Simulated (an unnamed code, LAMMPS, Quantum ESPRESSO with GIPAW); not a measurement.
# NMR parameters of a model of phosphate glass, P8Zn4O24

Aim: build a small model, relax it by DFT, and compute the NMR parameters of every atom, sorted by its surroundings. The system is a phosphate glass of 36 atoms, P8Zn4O24.

### 1. A classical quench

A disordered network takes many picoseconds of dynamics to form, which is cheap only with a classical potential.

4 P2O5 and 4 ZnO are placed at random in a cube, melted at 2600 K and cooled at 10 K/ps under a pair potential with partial charges, then annealed from 600 K and put through a short minimisation. The parameters are a working set for making starting structures, not a validated force field for this composition.

glass.data

```
glass

36 atoms
3 atom types

0 7.8944 xlo xhi
0 7.8944 ylo yhi
0 7.8944 zlo zhi

Masses

1 30.974 # P
2 65.380 # Zn
3 15.999 # O

Atoms # charge

1 1 3.0000 0.7499 4.2299 7.2446
2 1 3.0000 7.7481 6.7010 5.8904
3 1 3.0000 3.2322 4.4597 0.6624
4 1 3.0000 5.1069 2.0616 6.8961
5 1 3.0000 6.6933 5.6033 0.5507
6 1 3.0000 0.9048 1.3374 7.6761
7 1 3.0000 7.0321 0.8664 0.1986
8 1 3.0000 2.5567 3.2214 2.0759
9 2 1.2000 0.9062 0.7036 3.3094
10 2 1.2000 6.1778 5.6442 3.1308
11 2 1.2000 4.6182 7.2451 6.3108
12 2 1.2000 5.6185 6.3444 4.8161
13 3 -1.2000 2.8389 3.4936 6.2092
14 3 -1.2000 7.4785 6.9222 2.7020
15 3 -1.2000 3.9564 6.2211 7.6171
16 3 -1.2000 4.6908 6.6600 1.7896
17 3 -1.2000 7.7315 3.4089 4.7394
18 3 -1.2000 1.2583 4.5819 1.3697
19 3 -1.2000 1.6444 0.2253 5.2544
20 3 -1.2000 3.9281 2.7839 4.6374
21 3 -1.2000 3.6330 0.5228 4.0758
22 3 -1.2000 7.8228 0.8477 5.8787
23 3 -1.2000 5.4980 3.5529 1.0931
24 3 -1.2000 2.7237 6.7972 2.8468
[... 9 lines left out ...]
34 3 -1.2000 7.0492 3.2426 7.3189
35 3 -1.2000 1.2220 6.7541 4.0489
36 3 -1.2000 4.0750 1.0743 2.3362
```

in.glass

```
units metal
atom_style charge
boundary p p p
read_data glass.data
pair_style hybrid/overlay coul/dsf 0.25 8.0 pedone 5.5
pair_coeff * * coul/dsf
pair_coeff 1 1 pedone 0 1 1 20 # P-P
pair_coeff 1 2 pedone 0 1 1 20 # P-Zn
pair_coeff 1 3 pedone 0.831326 2.585833 1.80079 1 # P-O
pair_coeff 2 2 pedone 0 1 1 20 # Zn-Zn
pair_coeff 2 3 pedone 0.001221 3.150679 2.85185 1 # Zn-O
pair_coeff 3 3 pedone 0.042395 1.379316 3.618701 22 # O-O
neigh_modify every 1 delay 0 check yes one 4000
minimize 1e-6 1e-6 300 3000
reset_timestep 0
timestep 0.001
velocity all create 2600 112 mom yes rot yes
thermo_style custom step temp pe press vol density
thermo 5000
fix 1 all nvt temp 2600 2600 0.1
run 20000
unfix 1
timestep 0.002
thermo 9583
dump 1 all custom 23000 quench.dump id type xs ys zs
dump_modify 1 sort id
fix 2 all nvt temp 2600 300 0.1
run 115000
unfix 2
undump 1
thermo 2500
fix 3 all npt temp 600 300 0.1 iso 1.0 1.0 1.0
run 15000
unfix 3
fix 4 all box/relax iso 0.0
minimize 1e-10 1e-8 2000 20000
write_dump all custom final.dump id type xs ys zs modify sort id
```

Command:

```console
$ lmp -in in.glass -log none -nocite
```

Numbers of over 12 decimals in the logs are rounded to 6 here.

Output:

```text
LAMMPS
  orthogonal box = (0 0 0) to (7.8944 7.8944 7.8944)
  36 atoms
   Step          Temp          E_pair         E_mol          TotEng         Press
         0   0             -189.02178      0             -189.02178      409289
       125   0             -704.5527       0             -704.5527      -7616.5325
Minimization stats:
  Stopping criterion = linesearch alpha is zero
  Energy initial, next-to-last, final =
     -189.021776366236  -704.552700465357  -704.552700465357
   Step          Temp          PotEng         Press          Volume        Density
         0   2600          -704.5527       17920.342      491.99126      3.0149713
      5000   2719.573      -695.85349     -36739.675      491.99126      3.0149713
     10000   2689.9224     -693.26035      38731.099      491.99126      3.0149713
     15000   2842.1433     -692.97893      10851.603      491.99126      3.0149713
     20000   2271.9855     -696.643       -32861.028      491.99126      3.0149713
   Step          Temp          PotEng         Press          Volume        Density
     20000   2271.9855     -696.643       -32861.028      491.99126      3.0149713
     28749   2125.1711     -696.97239     -10573.184      491.99126      3.0149713
     38332   2168.6479     -697.18736      20421.085      491.99126      3.0149713
     47915   2079.586      -693.6168       73438.626      491.99126      3.0149713
     57498   2003.7279     -700.14386     -460.27141      491.99126      3.0149713
     67081   1424.3114     -699.44614     -36634.235      491.99126      3.0149713
     76664   1505.1568     -701.71683     -43729.881      491.99126      3.0149713
     86247   1276.2457     -701.33772     -11134.253      491.99126      3.0149713
     95830   1020.2194     -703.92902     -13900.156      491.99126      3.0149713
    105413   979.2212      -704.75664     -26884.177      491.99126      3.0149713
    114996   923.3832      -705.64348      3267.058       491.99126      3.0149713
    124579   456.62076     -706.27857     -30545.06       491.99126      3.0149713
    134162   335.0167      -707.47368     -33161.809      491.99126      3.0149713
    135000   260.43005     -707.47331     -12930.013      491.99126      3.0149713
   Step          Temp          PotEng         Press          Volume        Density
    135000   260.43005     -707.47331     -12930.013      491.99126      3.0149713
    137500   534.2522      -706.34788     -393.28473      460.58826      3.2205325
    140000   525.08662     -707.26196      2863.7313      453.86338      3.2682511
    142500   400.48092     -707.52291      32192.518      457.44079      3.2426918
    145000   439.78171     -707.56322      20589.081      448.67822      3.3060207
    147500   282.54047     -707.95156      21993.032      453.08283      3.2738815
    150000   308.86608     -708.25313      18087.318      447.83064      3.3122778
WARNING: Energy due to 1 extra global DOFs will be included in minimizer energies
   Step          Temp          PotEng         Press          Volume        Density
    150000   308.86608     -708.25313      18087.318      447.83064      3.3122778
    150012   308.86608     -708.25917      15387.947      448.26468      3.3090706
Minimization stats:
  Stopping criterion = energy tolerance
  Energy initial, next-to-last, final =
     -708.253128324475  -708.259173802648  -708.259173859318
```

### 2. Relaxing the model

Shieldings move by ppm for hundredths of an ångström, so the atoms must first be relaxed by DFT. Cell and atoms are free.

This step: DFT, PBE, plane waves, PAW, scalar-relativistic, relaxation; PAW set soft_1 (unnamed code).

input.yaml

```yaml
crystal:
  lattice:
    - [7.6532313482, 0.0, 0.0]
    - [0.0, 7.6532313482, 0.0]
    - [0.0, 0.0, 7.6532313482]
  atoms:
    - { symbol: P, position: [0.256473, 0.801899, 0.567729] }
    - { symbol: P, position: [0.42811, 0.681919, 0.915898] }
    - { symbol: P, position: [0.651919, 0.002622, 0.009217] }
    - { symbol: P, position: [0.006703, 0.375855, 0.821173] }
    - { symbol: P, position: [0.847431, 0.853746, 0.573109] }
    - { symbol: P, position: [0.604553, 0.338776, 0.781521] }
    - { symbol: P, position: [0.143783, 0.155738, 0.124295] }
    - { symbol: P, position: [0.784144, 0.577754, 0.283261] }
    - { symbol: Zn, position: [0.335169, 0.493937, 0.266842] }
    - { symbol: Zn, position: [0.50123, 0.155888, 0.393829] }
    - { symbol: Zn, position: [0.950304, 0.212178, 0.480467] }
    - { symbol: Zn, position: [0.028577, 0.751345, 0.980293] }
    - { symbol: O, position: [0.336728, 0.747194, 0.748274] }
    - { symbol: O, position: [0.507992, 0.496148, 0.873176] }
    - { symbol: O, position: [0.61532, 0.074807, 0.186155] }
    - { symbol: O, position: [0.552395, 0.82549, 0.977427] }
    - { symbol: O, position: [0.254649, 0.653526, 0.441314] }
    - { symbol: O, position: [0.596216, 0.529717, 0.265385] }
    - { symbol: O, position: [0.29188, 0.644206, 0.051081] }
    - { symbol: O, position: [0.889687, 0.44188, 0.38598] }
    - { symbol: O, position: [0.545888, 0.321431, 0.596242] }
    - { symbol: O, position: [0.294625, 0.257745, 0.207514] }
    - { symbol: O, position: [0.021382, 0.096727, 0.267504] }
    - { symbol: O, position: [0.839615, 0.962491, 0.976735] }
    - { symbol: O, position: [0.366156, 0.952006, 0.495848] }
    - { symbol: O, position: [0.06047, 0.560868, 0.805767] }
    - { symbol: O, position: [0.201264, 0.00384, 0.018601] }
    - { symbol: O, position: [0.86258, 0.607768, 0.107725] }
    - { symbol: O, position: [0.805984, 0.354287, 0.79195] }
    - { symbol: O, position: [0.092718, 0.265598, 0.687199] }
    - { symbol: O, position: [0.589341, 0.159911, 0.88765] }
    - { symbol: O, position: [0.789375, 0.039964, 0.557311] }
    - { symbol: O, position: [0.055562, 0.295305, 0.003539] }
    - { symbol: O, position: [0.054703, 0.859134, 0.598163] }
    - { symbol: O, position: [0.746528, 0.747136, 0.694064] }
    - { symbol: O, position: [0.815651, 0.749418, 0.393216] }
  symmetry: { detect: false }
kpoints:
  mp_grid: { grid: [2, 2, 2] }
scf:
  occupations: { method: fermi_dirac, width: 0.05 }
hamiltonian:
  xc: pbe
  pseudopotentials: { kind: paw, paw: { folder: soft_1 } }
output:
  forces: true
  stress: true
relax:
  f_tol: 0.04
  max_steps: 160
  escape_saddle: false
  cell: { stress_tol: 0.4, fix: [] }
```

Command:

```console
$ dft run input.yaml --threads 4 --pin off --max-ram 14336MiB --backend cpu --events-out ev --progress --plain --runs-dir out
```

Output:

```text
Engine: dft, aarch64-unknown-linux-gnu
Pseudopotentials: kind: paw
Pseudopotential: P, paw, valence charge 5, recommended cutoff 420 eV (normal), soft_1/P.paw
Pseudopotential: Zn, paw, valence charge 12, recommended cutoff 420 eV (normal), soft_1/Zn.paw
Pseudopotential: O, paw, valence charge 6, recommended cutoff 420 eV (normal), soft_1/O.paw
Functional definition: PBE
  parameter kappa = 0.804
  parameter beta = 0.066725
  exchange = pbe_x(kappa = kappa, mu = beta*pi^2/3)
  correlation = pbe_c(beta = beta)
Crystal: 36 atoms, lattice volume = 448.265 Å³
Basis set: ecut = 420 eV, 8733 PW (Γ), exchange–correlation on 108×108×108 points (8 copies of the dense FFT grid, shifted against one another)
Bands: 152, of which v1, the nominal top of the filled ones, is band 116 counted from 1 (115 counted from 0)
Symmetry: 1 space group operations
k-points: 8
Non-local potential: P, projectors of the file, l = 0: 2, l = 1: 2, l = 2: 1
Non-local potential: Zn, projectors of the file, l = 0: 2, l = 1: 2, l = 2: 3, l = 3: 1
Non-local potential: O, projectors of the file, l = 0: 2, l = 1: 2, l = 2: 1
PAW form: soft (Blöchl's): semilocal exchange-correlation on the pseudo side does not see the compensation charge
PAW one-centre angular grid: P, 110 points (default); XC on 64 Gauss nodes
PAW one-centre angular grid: Zn, 590 points (default); XC on 64 Gauss nodes
PAW one-centre angular grid: O, 110 points (default); XC on 64 Gauss nodes
Initial density: superposition of atomic densities (chi_scale 0.1, normalization cell, long waves kept (reshape's long-wave potential 0.73 eV rms))
Initial wavefunctions: pseudopotential atomic-orbital guess
Functional: x = pbe(κ = 0.804, μ = 0.219515), c = pbe(β = 0.066725)
SCF iter   1: F=—  HF=-32970.043243 eV  |F-HF|=—  |Δ(HF+E_count)|=         —  Δρ=1.35e-1  dr2=7.47e1  ethr=3.10e-3  ⟨swp⟩=7.0  Hψ=6220  notcnv=0  defer=95
preconditioner: auto → Resta (q_TF=auto, 2.445 Å⁻¹)  ε∞=3.4  [insulator: Δε(μ)=2.882 eV  Ē_g=17.308 eV  σ=0.050 eV  W_gap=1.00  n_scr=92 (ndim 8)  ℏωp=26.7 eV  f_vac=0.069  D(μ)=0.00/eV (n_scr^D=0)  ε∞_Penn≈3.4]
SCF iter   2: F=—  HF=-32948.617437 eV  |F-HF|=—  |Δ(HF+E_count)|=    2.14e1  Δρ=4.18e-2  dr2=7.15e0  ethr=3.10e-3  ⟨swp⟩=4.0  Hψ=2433  notcnv=0  defer=246
SCF iter   3: F=—  HF=-32946.463505 eV  |F-HF|=—  |Δ(HF+E_count)|=    2.15e0  Δρ=2.11e-2  dr2=2.01e0  ethr=3.08e-3  ⟨swp⟩=3.2  Hψ=2070  notcnv=0  defer=251
SCF iter   4: F=—  HF=-32946.145066 eV  |F-HF|=—  |Δ(HF+E_count)|=   3.18e-1  Δρ=1.16e-2  dr2=3.57e-1  ethr=8.68e-4  ⟨swp⟩=5.9  Hψ=2297  notcnv=0  defer=249
SCF iter   5: F=—  HF=-32946.088180 eV  |F-HF|=—  |Δ(HF+E_count)|=   5.69e-2  Δρ=3.06e-3  dr2=3.83e-2  ethr=1.54e-4  ⟨swp⟩=3.9  Hψ=2432  notcnv=0  defer=247
SCF iter   6: F=—  HF=-32946.097387 eV  |F-HF|=—  |Δ(HF+E_count)|=   9.21e-3  Δρ=2.26e-3  dr2=1.69e-2  ethr=1.65e-5  ⟨swp⟩=2.4  Hψ=2106  notcnv=0  defer=247
SCF iter   7: F=—  HF=-32946.094108 eV  |F-HF|=—  |Δ(HF+E_count)|=   3.28e-3  Δρ=5.86e-4  dr2=1.23e-3  ethr=7.29e-6  ⟨swp⟩=2.0  Hψ=1882  notcnv=0  defer=247
SCF iter   8: F=—  HF=-32946.095145 eV  |F-HF|=—  |Δ(HF+E_count)|=   1.04e-3  Δρ=3.45e-4  dr2=3.48e-4  ethr=5.30e-7  ⟨swp⟩=3.0  Hψ=2165  notcnv=0  defer=247
SCF iter   9: F=—  HF=-32946.095134 eV  |F-HF|=—  |Δ(HF+E_count)|=   1.10e-5  Δρ=1.51e-4  dr2=5.94e-5  ethr=1.50e-7  ⟨swp⟩=2.1  Hψ=1730  notcnv=0  defer=247
SCF iter  10: F=—  HF=-32946.095561 eV  |F-HF|=—  |Δ(HF+E_count)|=   4.27e-4  Δρ=4.06e-5  dr2=6.25e-6  ethr=2.56e-8  ⟨swp⟩=3.1  Hψ=2325  notcnv=0  defer=247
SCF iter  11: F=—  HF=-32946.095564 eV  |F-HF|=—  |Δ(HF+E_count)|=   2.92e-6  Δρ=2.18e-5  dr2=1.51e-6  ethr=2.70e-9  ⟨swp⟩=2.5  Hψ=1960  notcnv=0  defer=247
SCF iter  12: F=—  HF=-32946.095565 eV  |F-HF|=—  |Δ(HF+E_count)|=   1.00e-6  Δρ=9.03e-6  dr2=3.08e-7  ethr=6.53e-10  ⟨swp⟩=3.0  Hψ=1998  notcnv=0  defer=247
[...]
SCF converged after 5 iterations
Free energy (F): -32951.072658 eV
Harris-Foulkes:  -32951.072658 eV  (|F-HF|=1.09e-8)
Internal energy: -32951.072658 eV  (E = F + TS)
E sigma→0 (E₀):  -32951.072658 eV
Fermi energy:    5.241344 eV
--- Per-component energies (eV) ---
  E_band       = -931.492294
  E_kinetic    = 5283.709548
  E_local      = -21879.279614  (includes V_loc(G=0)·N_el)
  E_nonlocal   = 4801.383072
  E_hartree    = 8288.152354
  E_xc         = -2622.178369
  E_vxc        = -2893.509751  (∫ρ·V_xc dr)
  E_paw        = -15986.900981  (= ΣΔE_a)
  E_vpaw       = -2820.119848  (= ΣTr[D̂ρ^β])
  E_aug_tail   = 0.017768  (compensation charges beyond the density's cutoff)
  E_ewald      = -10835.976436
  E_smearing   = -0.000000  (= −TS)
  E_closure    = -0.000000  (closes the sum)
  Σ components = -32951.072658   (vs F -32951.072658, Δ=0.00e0)
--- Forces (eV/Å), atoms counted from 1 ---
  atom   1  P      0.00854885    -0.01265363     0.00603444
  atom   2  P      0.00790681    -0.00517556    -0.00693794
  atom   3  P     -0.01044572     0.00007814    -0.00245760
  atom   4  P     -0.00068461     0.00128569     0.00436347
  atom   5  P     -0.00379477    -0.02572806    -0.00552524
  atom   6  P      0.00644236     0.01088181    -0.00712151
  atom   7  P      0.00996416    -0.00132015     0.00640427
  atom   8  P     -0.00644986    -0.01296624    -0.00374264
  atom   9  Zn     0.00080311     0.00513225     0.00609207
  atom  10  Zn     0.00207040    -0.00136741     0.00839094
  atom  11  Zn     0.00057350     0.00156031     0.00367855
  atom  12  Zn    -0.00042429    -0.00032173     0.00220776
  atom  13  O     -0.00625200    -0.00397665    -0.00224906
  atom  14  O      0.00415124    -0.00667116     0.00653494
[...]
atom  32  O     -0.00148734     0.02234845    -0.01342502
  atom  33  O     -0.00270464     0.00136125    -0.00121832
  atom  34  O      0.00032521     0.01166287     0.01103144
  atom  35  O     -0.00404875     0.00419495     0.02409199
  atom  36  O      0.00115964     0.00364081     0.00114319
  max |Σ_I F_I| component: 8.79e-6 eV/Å
--- Stress (GPa, compression-positive) ---
        0.124966      -0.007077      -0.024919
       -0.007078       0.025298      -0.026712
       -0.024918      -0.026715      -0.015810
  P = ⅓ Tr σ = 0.0448 GPa (0.448 kbar)
--- Relaxed structure (80 steps of the walk, 68 accepted, 3 SCFs on fresh bases) ---
  F+E_penalty+E_count = -32951.07265841 eV   max|allowed force component| = 2.573e-2 eV/Å   (the final SCF, on the basis selected at the relaxed cell)
  cell:  # Å, volume = 479.6961 Å³
    - [8.724599, -0.360404, -0.768508]
    - [-0.360404, 7.277577, -0.254988]
    - [-0.768508, -0.254988, 7.649491]
  atoms:
    - { symbol: P, position: [0.261958, 0.781643, 0.513056] }
    - { symbol: P, position: [0.460461, 0.640202, 0.834086] }
    - { symbol: P, position: [0.617611, 0.00638096, 0.020177] }
    - { symbol: P, position: [0.00124447, 0.394886, 0.860536] }
    - { symbol: P, position: [0.933055, 0.837777, 0.583795] }
    - { symbol: P, position: [0.644832, 0.303299, 0.781615] }
    - { symbol: P, position: [0.140770, 0.188128, 0.164249] }
    - { symbol: P, position: [0.730247, 0.571800, 0.304761] }
    - { symbol: Zn, position: [0.367252, 0.544323, 0.226234] }
    - { symbol: Zn, position: [0.469853, 0.115926, 0.369629] }
    - { symbol: Zn, position: [0.907074, 0.249452, 0.433752] }
    - { symbol: Zn, position: [-0.060363, 0.804082, 1.032947] }
    - { symbol: O, position: [0.352231, 0.639052, 0.647969] }
    - { symbol: O, position: [0.585623, 0.504051, 0.795643] }
    - { symbol: O, position: [0.520180, -0.011589, 0.159459] }
    - { symbol: O, position: [0.551919, 0.837485, 0.864169] }
    - { symbol: O, position: [0.215862, 0.664045, 0.340755] }
    - { symbol: O, position: [0.576141, 0.632839, 0.345085] }
    - { symbol: O, position: [0.377025, 0.578040, -0.026874] }
    - { symbol: O, position: [0.728692, 0.360345, 0.303660] }
    - { symbol: O, position: [0.615820, 0.229368, 0.592743] }
    - { symbol: O, position: [0.318875, 0.267123, 0.223523] }
    - { symbol: O, position: [0.047957, 0.295339, 0.272961] }
    - { symbol: O, position: [0.789931, 1.018487, 1.056823] }
    - { symbol: O, position: [0.366281, 0.958334, 0.523316] }
    - { symbol: O, position: [0.044546, 0.578323, 0.963443] }
[...]
- { symbol: O, position: [0.889735, -0.013754, 0.462318] }
    - { symbol: O, position: [0.094390, 0.240082, -0.042645] }
    - { symbol: O, position: [0.121263, 0.818954, 0.608132] }
    - { symbol: O, position: [0.897512, 0.854121, 0.766141] }
    - { symbol: O, position: [0.861886, 0.642959, 0.483656] }
```

It took 15 min on 4 threads of Arm Neoverse V1, shared host; peak memory 1.8 GiB; 60 min of CPU time.

Step by step (22 of 83):

```csv
step,energy less that of the first step (eV),largest force component (eV/Å),pressure (GPa),volume (Å³)
1,0.0000,3.8727,4.19,448.26
5,-3.1307,0.4783,-0.58,456.28
9,-3.2518,0.1787,-0.07,457.05
13,-3.5014,0.4014,-0.12,457.14
17,-3.6548,0.8743,-0.13,464.30
21,-3.7617,0.0728,-0.04,461.65
24,-3.9924,0.2535,0.24,472.54
28,-4.0152,0.0654,0.01,475.44
32,-4.0424,0.1848,0.13,477.06
36,-4.0500,0.0783,0.14,479.10
40,-4.0488,0.1451,0.08,480.04
44,-4.0547,0.0253,-0.02,480.60
48,-4.0548,0.0624,0.00,481.87
52,-4.0987,0.2904,-0.33,481.87
56,-4.4139,0.1902,0.09,477.28
60,-4.5564,0.2643,-0.09,476.59
63,-4.6884,0.4391,-0.21,473.54
67,-4.7866,0.1836,0.05,475.42
71,-4.8027,0.1754,-0.08,474.46
75,-4.9568,0.0456,0.05,477.12
79,-4.9588,0.0565,0.06,479.22
83*,-4.9771,0.0257,0.04,479.70
```

Relaxation steps marked * repeat the geometry before them on a plane-wave basis chosen anew for their cell, so energy and pressure can jump there. Other such steps can lie between the rows shown. Relaxation steps 6, 17, 26, 33, 40, 47, 51, 59 and 4 more were tried and not accepted.

```csv
cell as run,before,after,change
a (Å),7.653,8.766,+14.5 %
b (Å),7.653,7.291,-4.7 %
c (Å),7.653,7.692,+0.5 %
α (°),90.00,93.61,+4.0 %
β (°),90.00,100.68,+11.9 %
γ (°),90.00,95.00,+5.6 %
volume (Å³/atom),12.45,13.32,+7.0 %
```

The atoms that moved most (Å, as changes of fractional coordinates times the final cell):

```
atom      dx      dy      dz  length
 O20  -1.312  -0.514  -0.485   1.490
 O35   1.223   0.706   0.408   1.470
 O23   0.156   1.434  -0.029   1.443
 O27  -0.766  -0.186   1.096   1.350
 O32   0.968  -0.403  -0.790   1.313
 O26  -0.266   0.093   1.214   1.246
 O19   0.827  -0.492  -0.645   1.158
 O36   0.372  -0.814   0.683   1.127
```

The relaxed structure:

```xyz
36
Lattice="8.7246 -0.3604 -0.7685 -0.3604 7.2776 -0.2550 -0.7685 -0.2550 7.6495" Properties=species:S:1:pos:R:3 pbc="T T T"
P     1.6095    5.4632    3.5240
P     3.1456    4.2805    5.8632
P     5.3706   -0.1813   -0.3219
P    -0.7928    2.6539    6.4810
P     7.3899    5.6119    3.5351
P     4.9159    1.7756    5.4061
P     1.0341    1.2765    1.1003
P     5.9308    3.8204    1.6243
Zn    2.8341    3.7713    1.3095
Zn    3.7734    0.5801    2.4368
Zn    7.4906    1.3779    2.5573
Zn   -1.6103    5.6101    7.7429
O     2.3448    4.3586    4.5230
O     4.3162    3.2543    5.5077
O     4.4200   -0.3125    0.8230
O     3.8493    5.6756    5.9728
O     1.3821    4.6679    2.2714
O     4.5333    4.3099    2.0356
O     3.1017    4.0777   -0.6427
O     5.9943    2.2824    1.6710
O     4.8346    1.2962    4.0024
O     2.5140    1.7721    1.3967
O     0.1022    2.0625    1.9759
O     5.7126    6.8579    7.2174
O     2.4481    6.7089    3.4773
O    -0.5602    3.9471    7.1881
O     0.9748   -0.2356    1.0829
O     6.4664    4.4407    0.3474
O     6.3409    1.8945    5.9892
O    -0.5310    2.5134    5.0146
O     4.1137    0.8967    6.4539
O     7.4122   -0.5386    2.8562
O     0.7698    1.7241   -0.4600
O     0.2955    5.7612    4.3499
O     6.9338    5.6971    4.9531
O     6.9162    4.2452    2.8734
```

[end of part 1 of 3]

[Banner, clock, file and message-heading lines were taken out of the pw.x and gipaw.x logs.]

[Logs are printed without paths, hosts, clocks, repeated set-up lines and the standing remarks that a program may print on its own settings, such as how far it seeks lower states.]

[Hosts, paths, dates, database ids (printed as entryN), source tags and the programs' standing remarks are cut or masked in the printed files.]

[Where a shifted k mesh is named, it is that of the shielding runs; field gradients and relaxations by the unnamed code can have run on the unshifted mesh.]

[This study's Quantum ESPRESSO runs used a patched development version (8.0dev).]
